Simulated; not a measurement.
# The 2H-WSTe monolayer under a gate

Aim: charge, voltage and capacitance of the 2H-WSTe monolayer in a field-effect set-up.

Program: an electronic-structure code. Level of theory: plane-wave DFT, PBE-D3(BJ), built-in PAW. Results are calculated unless marked as measured.

### Step 1. The structure

The cell holds 3 atoms: 1 Te, 1 W and 1 S. Cell: a = 3.365 Å, b = 3.365 Å, c = 38.414 Å, α = 90.0°, β = 90.0°, γ = 120.0°. Vacuum lies along c.

### Step 2. Relaxation

The starting cell is a guess, so the in-plane lattice and the atoms are relaxed first, with the slab cut off from its images along the normal.

Contents of input.yaml:

```yaml
crystal:
  lattice:
    - [3.365, 0.0, 0.0]
    - [-1.6825, 2.9141754837, 0.0]
    - [0.0, 0.0, 38.4136501903]
  atoms:
    - { symbol: Te, position: [0.3333333333, 0.6666666667, 0.4516623626] }
    - { symbol: W, position: [0.0, 0.0, 0.5062296511] }
    - { symbol: S, position: [0.3333333333, 0.6666666667, 0.5483376374] }
  periodic: [true, true, false]
kpoints:
  mp_grid: { grid: [12, 12, 1] }
hamiltonian:
  xc: pbe
  dispersion: d3bj
scf:
  occupations: { method: fermi_dirac, width: 0.05 }
  convergence: { dr2_threshold: 1.0e-09 }
relax:
  f_tol: 0.004
  max_steps: 90
  cell: {}
output:
  write_potential: true
  write_density: true
  volumetric_format: npy
```

Started as:

```sh
> dft run input.yaml --threads 4 --pin off --max-ram 8192MiB --backend cpu --events-out ev --progress --plain --runs-dir out
```

Numbers of over 12 decimals in the logs are rounded to 6 here.

The program printed:

```text
Warning: relax.cell: scf.convergence.dr2_threshold = 1e-9 eV is looser than the 1.59519992445e-10 eV advised for a relaxation that steers and ends on the stress (1e-10 eV for each atom of the cell: 3, times the square of relax.cell.stress_2d_tol = 0.05 N/m over 13.7 Å (the atoms' height at the walk's start and 5 Å past either face), 3.646e-2 GPa, over a crystal's default 0.05). What an SCF threshold leaves in a stress goes as its square root, and in the free energy as the threshold itself, and one threshold admits the most on a small cell: [figures from the program's tests cut] Set scf.convergence.dr2_threshold to 1.59519992445e-10 eV or tighter. [rest of the remark cut]
Engine: dft, x86_64-unknown-linux-gnu
Pseudopotentials: kind: paw
Pseudopotential: Te, paw, valence charge 16, recommended cutoff 420 eV (normal), Te.paw
Pseudopotential: W, paw, valence charge 14, recommended cutoff 420 eV (normal), W.paw
Pseudopotential: S, paw, valence charge 6, recommended cutoff 420 eV (normal), S.paw
Functional definition: PBE
  parameter kappa = 0.804
  parameter beta = 0.066725
  exchange = pbe_x(kappa = kappa, mu = beta*pi^2/3)
  correlation = pbe_c(beta = beta)
Crystal: 3 atoms, lattice volume = 376.692 Å³
Basis set: ecut = 420 eV, 7413 PW (Γ), exchange–correlation on 48×48×540 points (8 copies of the dense FFT grid, shifted against one another)
Bands: 22, of which v1, the nominal top of the filled ones, is band 18 counted from 1 (17 counted from 0)
Symmetry: 6 space group operations
Space group: P3m1 (ITA 156), of the structure as read, at distance tolerance 7.2e-5 Å
k-points: 19 of 144 (time reversal used)
Non-local potential: Te, projectors of the file, l = 0: 2, l = 1: 2, l = 2: 2, l = 3: 2
Non-local potential: W, projectors of the file, l = 0: 3, l = 1: 2, l = 2: 2, l = 3: 1
Non-local potential: S, projectors of the file, l = 0: 2, l = 1: 2, l = 2: 2
PAW form: soft (Blöchl's): semilocal exchange-correlation on the pseudo side does not see the compensation charge
PAW one-centre angular grid: Te, 590 points (default); XC on 64 Gauss nodes
PAW one-centre angular grid: W, 590 points (default); XC on 64 Gauss nodes
PAW one-centre angular grid: S, 110 points (default); XC on 64 Gauss nodes
Initial density: superposition of atomic densities (neutral atoms: chi_scale 0, normalization atom), corrected by the library's trained network
Initial wavefunctions: pseudopotential atomic-orbital guess
Functional: x = pbe(κ = 0.804, μ = 0.219515), c = pbe(β = 0.066725)
SCF iter   1: F=—  HF=-18268.600224 eV  |F-HF|=—  |Δ(HF+E_count)|=         —  Δρ=2.60e-3  dr2=6.66e-2  ethr=1.77e-3  ⟨swp⟩=15.5  Hψ=3480  notcnv=0
preconditioner: auto → Resta (q_TF=auto, 1.845 Å⁻¹)  ε∞=2.2  [insulator: Δε(μ)=1.219 eV  Ē_g=7.304 eV  σ=0.050 eV  W_gap=1.00  n_scr=22 (ndim 8)  ℏωp=8.1 eV  f_vac=0.795  D(μ)=0.00/eV (n_scr^D=0)  ε∞_Penn≈2.2  vacuum switching on, ρ_ref=3.9e-3 e/Å³]
SCF iter   2: F=—  HF=-18268.621880 eV  |F-HF|=—  |Δ(HF+E_count)|=   2.17e-2  Δρ=2.62e-3  dr2=3.33e-1  ethr=1.85e-4  ⟨swp⟩=4.5  Hψ=1098  notcnv=0  recentre
SCF iter   3: F=—  HF=-18268.599575 eV  |F-HF|=—  |Δ(HF+E_count)|=   2.23e-2  Δρ=1.77e-3  dr2=2.19e-2  ethr=1.85e-4  ⟨swp⟩=3.6  Hψ=716  notcnv=0
SCF iter   4: F=—  HF=-18268.600693 eV  |F-HF|=—  |Δ(HF+E_count)|=   1.12e-3  Δρ=8.30e-4  dr2=1.81e-3  ethr=6.08e-5  ⟨swp⟩=2.0  Hψ=624  notcnv=0
SCF iter   5: F=—  HF=-18268.601913 eV  |F-HF|=—  |Δ(HF+E_count)|=   1.22e-3  Δρ=2.03e-4  dr2=2.71e-4  ethr=5.02e-6  ⟨swp⟩=3.1  Hψ=908  notcnv=0
SCF iter   6: F=—  HF=-18268.601875 eV  |F-HF|=—  |Δ(HF+E_count)|=   3.80e-5  Δρ=7.71e-5  dr2=5.44e-5  ethr=7.52e-7  ⟨swp⟩=3.6  Hψ=901  notcnv=0
SCF iter   7: F=—  HF=-18268.601897 eV  |F-HF|=—  |Δ(HF+E_count)|=   2.20e-5  Δρ=4.00e-5  dr2=1.39e-5  ethr=1.51e-7  ⟨swp⟩=3.3  Hψ=785  notcnv=0
SCF iter   8: F=—  HF=-18268.601901 eV  |F-HF|=—  |Δ(HF+E_count)|=   3.93e-6  Δρ=2.21e-5  dr2=5.82e-6  ethr=3.87e-8  ⟨swp⟩=3.1  Hψ=858  notcnv=0
SCF iter   9: F=—  HF=-18268.601896 eV  |F-HF|=—  |Δ(HF+E_count)|=   5.35e-6  Δρ=1.37e-5  dr2=2.01e-6  ethr=1.62e-8  ⟨swp⟩=2.1  Hψ=618  notcnv=0
SCF iter  10: F=—  HF=-18268.601820 eV  |F-HF|=—  |Δ(HF+E_count)|=   7.58e-5  Δρ=3.73e-6  dr2=1.61e-7  ethr=5.58e-9  ⟨swp⟩=3.2  Hψ=757  notcnv=0
SCF iter  11: F=—  HF=-18268.601820 eV  |F-HF|=—  |Δ(HF+E_count)|=   1.14e-8  Δρ=6.53e-7  dr2=3.61e-9  ethr=4.48e-10  ⟨swp⟩=3.4  Hψ=905  notcnv=0
SCF iter  12: F=-18268.601820 eV  HF=-18268.601820 eV  |F-HF|=9.60e-10  |Δ(HF+E_count)|=  7.02e-10  Δρ=1.76e-7  dr2=2.73e-10  ethr=2.78e-12  ⟨swp⟩=14.1  Hψ=3775  notcnv=0
SCF 1 converged in 12 iterations: F = -18268.601820 eV  dr2 = 2.73e-10
  greatest PAW one-centre occupation: 1.000 electrons in one spin orbital (limit 2), on the W atom at site 1 (counted from 0), in its partial waves of l = 0
relax step   1: F+E_penalty+E_count = -18268.60181974 eV  Δ(F+E_penalty+E_count) = +0.000e0 eV  max|allowed force component| = 2.163e0 eV/Å  Δτ_max = 0.0000 Å  P = -5.914 N/m  Ω = 376.692 Å³  fix = [c, alpha, beta]  reactions: c +0.000 N/m  (12 SCF iters, accepted)
Crystal: 3 atoms, lattice volume = 372.976 Å³
Basis set: ecut = 420 eV, 7353 PW (Γ), exchange–correlation on 48×48×540 points (8 copies of the dense FFT grid, shifted against one another)
Initial density: handed on by an earlier stage of this run
Initial wavefunctions: those handed on with the density
iter 1 solved again at ethr=7.04e-4 eV; its pass at ethr=3.10e-3 eV (dr2=2.53e-1 eV) is discarded
SCF iter   1: F=—  HF=-18269.024707 eV  |F-HF|=—  |Δ(HF+E_count)|=         —  Δρ=6.05e-3  dr2=2.58e-1  ethr=7.04e-4  ⟨swp⟩=2.0  Hψ=3864  notcnv=0
preconditioner: auto → Resta (q_TF=auto, 1.848 Å⁻¹)  ε∞=2.1  [insulator: Δε(μ)=1.253 eV  Ē_g=7.856 eV  σ=0.050 eV  W_gap=1.00  n_scr=22 (ndim 8)  ℏωp=8.2 eV  f_vac=0.806  D(μ)=0.00/eV (n_scr^D=0)  ε∞_Penn≈2.1  vacuum switching on, ρ_ref=4.5e-3 e/Å³]
SCF iter   2: F=—  HF=-18269.022118 eV  |F-HF|=—  |Δ(HF+E_count)|=   2.59e-3  Δρ=4.46e-3  dr2=3.15e-1  ethr=7.04e-4  ⟨swp⟩=4.1  Hψ=887  notcnv=0
SCF iter   3: F=—  HF=-18268.984201 eV  |F-HF|=—  |Δ(HF+E_count)|=   3.79e-2  Δρ=2.08e-3  dr2=2.98e-2  ethr=7.04e-4  ⟨swp⟩=3.5  Hψ=779  notcnv=0
SCF iter   4: F=—  HF=-18268.984703 eV  |F-HF|=—  |Δ(HF+E_count)|=   5.02e-4  Δρ=1.29e-3  dr2=3.28e-2  ethr=8.27e-5  ⟨swp⟩=3.2  Hψ=780  notcnv=0
SCF iter   5: F=—  HF=-18268.981551 eV  |F-HF|=—  |Δ(HF+E_count)|=   3.15e-3  Δρ=3.51e-4  dr2=6.66e-4  ethr=8.27e-5  ⟨swp⟩=2.3  Hψ=575  notcnv=0
SCF iter   6: F=—  HF=-18268.981802 eV  |F-HF|=—  |Δ(HF+E_count)|=   2.51e-4  Δρ=2.07e-4  dr2=4.03e-4  ethr=1.85e-6  ⟨swp⟩=3.5  Hψ=901  notcnv=0
[...]
Crystal: 3 atoms, lattice volume = 369.489 Å³
Basis set: ecut = 420 eV, 7317 PW (Γ), exchange–correlation on 48×48×540 points (8 copies of the dense FFT grid, shifted against one another)
iter 1 solved again at ethr=1.78e-5 eV; its pass at ethr=3.10e-3 eV (dr2=6.42e-3 eV) is discarded
SCF iter   1: F=—  HF=-18269.000840 eV  |F-HF|=—  |Δ(HF+E_count)|=         —  Δρ=1.07e-3  dr2=6.55e-3  ethr=1.78e-5  ⟨swp⟩=3.1  Hψ=3753  notcnv=0
preconditioner: auto → Resta (q_TF=auto, 1.851 Å⁻¹)  ε∞=2.1  [insulator: Δε(μ)=1.372 eV  Ē_g=7.908 eV  σ=0.050 eV  W_gap=1.00  n_scr=22 (ndim 8)  ℏωp=8.2 eV  f_vac=0.802  D(μ)=0.00/eV (n_scr^D=0)  ε∞_Penn≈2.1  vacuum switching on, ρ_ref=4.5e-3 e/Å³]
SCF iter   2: F=—  HF=-18269.000809 eV  |F-HF|=—  |Δ(HF+E_count)|=   3.15e-5  Δρ=6.57e-4  dr2=1.15e-2  ethr=1.78e-5  ⟨swp⟩=2.6  Hψ=748  notcnv=0
SCF iter   3: F=—  HF=-18269.000026 eV  |F-HF|=—  |Δ(HF+E_count)|=   7.83e-4  Δρ=4.25e-4  dr2=2.91e-3  ethr=1.78e-5  ⟨swp⟩=2.9  Hψ=681  notcnv=0
SCF iter   4: F=—  HF=-18268.999827 eV  |F-HF|=—  |Δ(HF+E_count)|=   1.99e-4  Δρ=2.82e-4  dr2=4.96e-4  ethr=8.10e-6  ⟨swp⟩=2.4  Hψ=569  notcnv=0
SCF iter   5: F=—  HF=-18268.999775 eV  |F-HF|=—  |Δ(HF+E_count)|=   5.16e-5  Δρ=9.33e-5  dr2=3.12e-5  ethr=1.38e-6  ⟨swp⟩=3.3  Hψ=690  notcnv=0
SCF iter   6: F=—  HF=-18268.999792 eV  |F-HF|=—  |Δ(HF+E_count)|=   1.67e-5  Δρ=2.18e-5  dr2=1.30e-6  ethr=8.67e-8  ⟨swp⟩=3.2  Hψ=826  notcnv=0
SCF iter   7: F=—  HF=-18268.999716 eV  |F-HF|=—  |Δ(HF+E_count)|=   7.59e-5  Δρ=4.48e-6  dr2=1.56e-7  ethr=3.62e-9  ⟨swp⟩=3.7  Hψ=867  notcnv=0
SCF iter   8: F=—  HF=-18268.999716 eV  |F-HF|=—  |Δ(HF+E_count)|=   3.55e-8  Δρ=1.16e-6  dr2=9.89e-9  ethr=4.34e-10  ⟨swp⟩=3.2  Hψ=736  notcnv=0
SCF iter   9: F=-18268.999716 eV  HF=-18268.999716 eV  |F-HF|=1.68e-9  |Δ(HF+E_count)|=   6.61e-9  Δρ=3.73e-7  dr2=7.57e-10  ethr=2.78e-12  ⟨swp⟩=11.9  Hψ=4186  notcnv=0
SCF 3 converged in 9 iterations: F = -18268.999716 eV  dr2 = 7.57e-10
relax step   3: F+E_penalty+E_count = -18268.99971595 eV  Δ(F+E_penalty+E_count) = -1.802e-2 eV  max|allowed force component| = 1.129e-1 eV/Å  Δτ_max = 0.0397 Å  P = -0.373 N/m  Ω = 369.489 Å³  energy of the carried Pulay correction = +2.273e-4 eV  fix = [c, alpha, beta]  reactions: c +0.000 N/m  (9 SCF iters, accepted)
[...]
relax step   4: F+E_penalty+E_count = -18269.00057175 eV  Δ(F+E_penalty+E_count) = -8.558e-4 eV  max|allowed force component| = 1.112e-2 eV/Å  Δτ_max = 0.0056 Å  P = +0.021 N/m  Ω = 368.720 Å³  energy of the carried Pulay correction = +2.518e-4 eV  fix = [c, alpha, beta]  reactions: c +0.000 N/m  (8 SCF iters, accepted)
[...]
relax step   5: F+E_penalty+E_count = -18269.00057247 eV  Δ(F+E_penalty+E_count) = -7.171e-7 eV  max|allowed force component| = 3.066e-4 eV/Å  Δτ_max = 0.0003 Å  P = -0.001 N/m  Ω = 368.819 Å³  energy of the carried Pulay correction = +2.487e-4 eV  fix = [c, alpha, beta]  reactions: c -0.000 N/m  (6 SCF iters, accepted)
Initial wavefunctions: pseudopotential atomic-orbital guess (no wavefunctions were taken with the density)
iter 1 solved again at ethr=1.32e-7 eV; its pass at ethr=3.10e-3 eV (dr2=4.75e-5 eV) is discarded
SCF iter   1: F=—  HF=-18269.000361 eV  |F-HF|=—  |Δ(HF+E_count)|=         —  Δρ=1.36e-5  dr2=9.47e-8  ethr=1.32e-7  ⟨swp⟩=6.4  Hψ=5596  notcnv=0
SCF iter   2: F=—  HF=-18269.000305 eV  |F-HF|=—  |Δ(HF+E_count)|=   5.61e-5  Δρ=6.90e-6  dr2=2.66e-8  ethr=2.63e-10  ⟨swp⟩=4.6  Hψ=1263  notcnv=0
SCF iter   3: F=—  HF=-18269.000305 eV  |F-HF|=—  |Δ(HF+E_count)|=   3.46e-8  Δρ=1.72e-6  dr2=1.19e-7  ethr=7.38e-11  ⟨swp⟩=3.1  Hψ=881  notcnv=0  recentre
SCF iter   4: F=—  HF=-18269.000305 eV  |F-HF|=—  |Δ(HF+E_count)|=   9.27e-9  Δρ=9.29e-7  dr2=2.36e-9  ethr=7.38e-11  ⟨swp⟩=3.1  Hψ=641  notcnv=0
SCF iter   5: F=-18269.000305 eV  HF=-18269.000305 eV  |F-HF|=2.55e-11  |Δ(HF+E_count)|=  5.13e-10  Δρ=2.31e-7  dr2=1.17e-10  ethr=2.78e-12  ⟨swp⟩=17.8  Hψ=3848  notcnv=0
SCF 6 converged in 5 iterations: F = -18269.000305 eV  dr2 = 1.17e-10
relax step   6: F+E_penalty+E_count = -18269.00030484 eV  Δ(F+E_penalty+E_count) = +2.676e-4 eV  max|allowed force component| = 3.019e-4 eV/Å  Δτ_max = 0.0000 Å  P = +0.001 N/m  Ω = 368.819 Å³  fix = [c, alpha, beta]  reactions: c +0.000 N/m  stress off target by 1.20e-3 N/m on what of the cell is left free  SCF on the basis re-selected at this cell (its energy is not comparable with the rows above)  (5 SCF iters)
basis re-selected at this cell: Δ(F+E_penalty+E_count) = +2.676e-4 eV, ΔP = +0.002 N/m vs the last step (what re-selecting the basis moved, of the pressure what is left beyond the Pulay correction that the steps carried, after the strain that the cell walked since its last selection, with what the two solves' SCF thresholds leave and, on support functions, any second-order correction that the steps lacked; it is no m [...]
WARN: The output density's exchange-correlation potential varies sharply where the density is thin. Do not read a vacuum level from v_tot or v_xc, or from such a field of the output density. On a cell that repeats whose density bears no net charge and no dipole along the vacuum's axis use v_es (v_loc + v_h of the components); under efield.dipole_correction with no amplitude use v_es + v_field, which holds any externa [...]
SCF converged after 5 iterations
Free energy (F): -18269.000305 eV
Harris-Foulkes:  -18269.000305 eV  (|F-HF|=2.55e-11)
Internal energy: -18269.000305 eV  (E = F + TS)
E sigma→0 (E₀):  -18269.000305 eV
Entropy (-TS):   -0.000000 eV (-0.000 meV/atom)
Fermi energy:    -4.385165 eV
--- Per-component energies (eV) ---
  E_band       = -1018.717081
  E_kinetic    = 739.706019
  E_local      = -99901.700043  (includes V_loc(G=0)·N_el)
  E_nonlocal   = -280.536542
  E_hartree    = 49683.005764
  E_xc         = -488.978493
  E_vxc        = -431.287055  (∫ρ·V_xc dr)
  E_paw        = -13825.758821  (= ΣΔE_a)
  E_vpaw       = -510.911919  (= ΣTr[D̂ρ^β])
  E_aug_tail   = -0.000252  (compensation charges beyond the density's cutoff)
  E_ewald      = 45806.314405
  E_disp       = -1.052342  (pairwise vdW)
  E_smearing   = -0.000000  (= −TS)
  E_closure    = -0.000000  (closes the sum)
  Σ components = -18269.000305   (vs F -18269.000305, Δ=0.00e0)
--- Forces (eV/Å), atoms counted from 1 ---
  atom   1  Te     0.00000000    -0.00000000     0.00004002
  atom   2  W     -0.00000000     0.00000000    -0.00030205
  atom   3  S     -0.00000000     0.00000000     0.00026143
  max |Σ_I F_I| component: 5.98e-7 eV/Å
--- 2D stress c σ (N/m, compression-positive) ---
        0.001196      -0.000000      -0.000000
        0.000000       0.001196       0.000000
       -0.000000       0.000000       0.000000
  P = ½ c Tr σ = 0.0012 N/m
--- Band table (eV; the first three rows and the last of 19) ---
  k-point 0: bands = [... 14 lower, -7.8090, -5.8823, -5.8823, -5.0408, -2.2771, -2.2771, -1.4376, -1.2376]
  k-point 1: bands = [... 14 lower, -7.6376, -6.0965, -5.9824, -5.0736, -2.4045, -2.2054, -1.9027, -1.3509]
  k-point 2: bands = [... 14 lower, -7.7335, -6.6066, -6.1387, -5.3105, -2.9647, -2.3216, -2.2939, -1.3480]
  k-point 18: bands = [... 14 lower, -8.6856, -8.5140, -7.2460, -5.2954, -3.6246, -2.5857, -1.6446, -0.3197]
  the weakly bound empty levels are not read free of the cell's end (no_gap_told)
--- Relaxed structure (5 steps of the walk, 5 accepted, 1 SCFs on fresh bases) ---
  F+E_penalty+E_count = -18269.00030484 eV   max|allowed force component| = 3.019e-4 eV/Å   (the final SCF, on the basis selected at the relaxed cell)
  cell:  # Å, volume = 368.8186 Å³
    - [3.329648, 0, 0]
    - [-1.664824, 2.883560, 0]
    - [0, 0, 38.4136501903]
  atoms:
    - { symbol: Te, position: [0.333333, 0.666667, 0.455868] }
    - { symbol: W, position: [0, -3.700743415524894e-17, 0.505816] }
    - { symbol: S, position: [0.333333, 0.666667, 0.544546] }
```

The job ended after 62 s (4 threads of Intel Xeon at 2.50GHz (Skylake/Cascade Lake), shared host; peak memory 0.75 GiB; 3.8 min of CPU time).

The steps of the relaxation:

| step | energy less that of the first step (eV) | largest force component (eV/Å) | volume (Å³) |
| --- | --- | --- | --- |
| 1 | 0.0000 | 2.1632 | 376.69 |
| 2 | -0.3799 | 0.8004 | 372.98 |
| 3 | -0.3979 | 0.1129 | 369.49 |
| 4 | -0.3988 | 0.0111 | 368.72 |
| 5 | -0.3988 | 0.0003 | 368.82 |
| 6* | -0.3985 | 0.0003 | 368.82 |

Relaxation steps marked * repeat the geometry before them on a plane-wave basis chosen anew for their cell, so energy and pressure can jump there.

Forces are held to the 6 operations that the run works with; a distortion that breaks them can't arise in this run.

| cell as run | before | after | change |
| --- | --- | --- | --- |
| a (Å) | 3.365 | 3.330 | -1.1 % |
| b (Å) | 3.365 | 3.330 | -1.1 % |

The atoms that moved most (Å, along periodic axes as changes of fractional coordinates times the final cell, across vacuum about the mean position):

| atom | dx | dy | dz | length |
| --- | --- | --- | --- | --- |
| Te1 | 0.000 | 0.000 | 0.162 | 0.162 |
| S3 | 0.000 | 0.000 | -0.146 | 0.146 |
| W2 | 0.000 | 0.000 | -0.016 | 0.016 |

The relaxed structure:

```xyz
3
Lattice="3.3296 0.0000 0.0000 -1.6648 2.8836 0.0000 0.0000 0.0000 38.4137" Properties=species:S:1:pos:R:3
Te    0.0000    1.9224   17.5116
W     0.0000    0.0000   19.4302
S     0.0000    1.9224   20.9180
```

The lattice constant a goes from 3.365 to 3.330 Å.

(Continued in part 2 of 3.)

[Logs are printed without paths, hosts, clocks, repeated set-up lines and the standing remarks that a program may print on its own settings, such as how far it seeks lower states.]

[Hosts, paths, dates, database ids (printed as entryN), source tags and the programs' standing remarks are cut or masked in the printed files.]

[Maps of the electrostatic potential energy from the program leave out the sawtooth potential of an applied field or a dipole correction, so their vacuum need not be flat; planar profiles and work functions include it.]
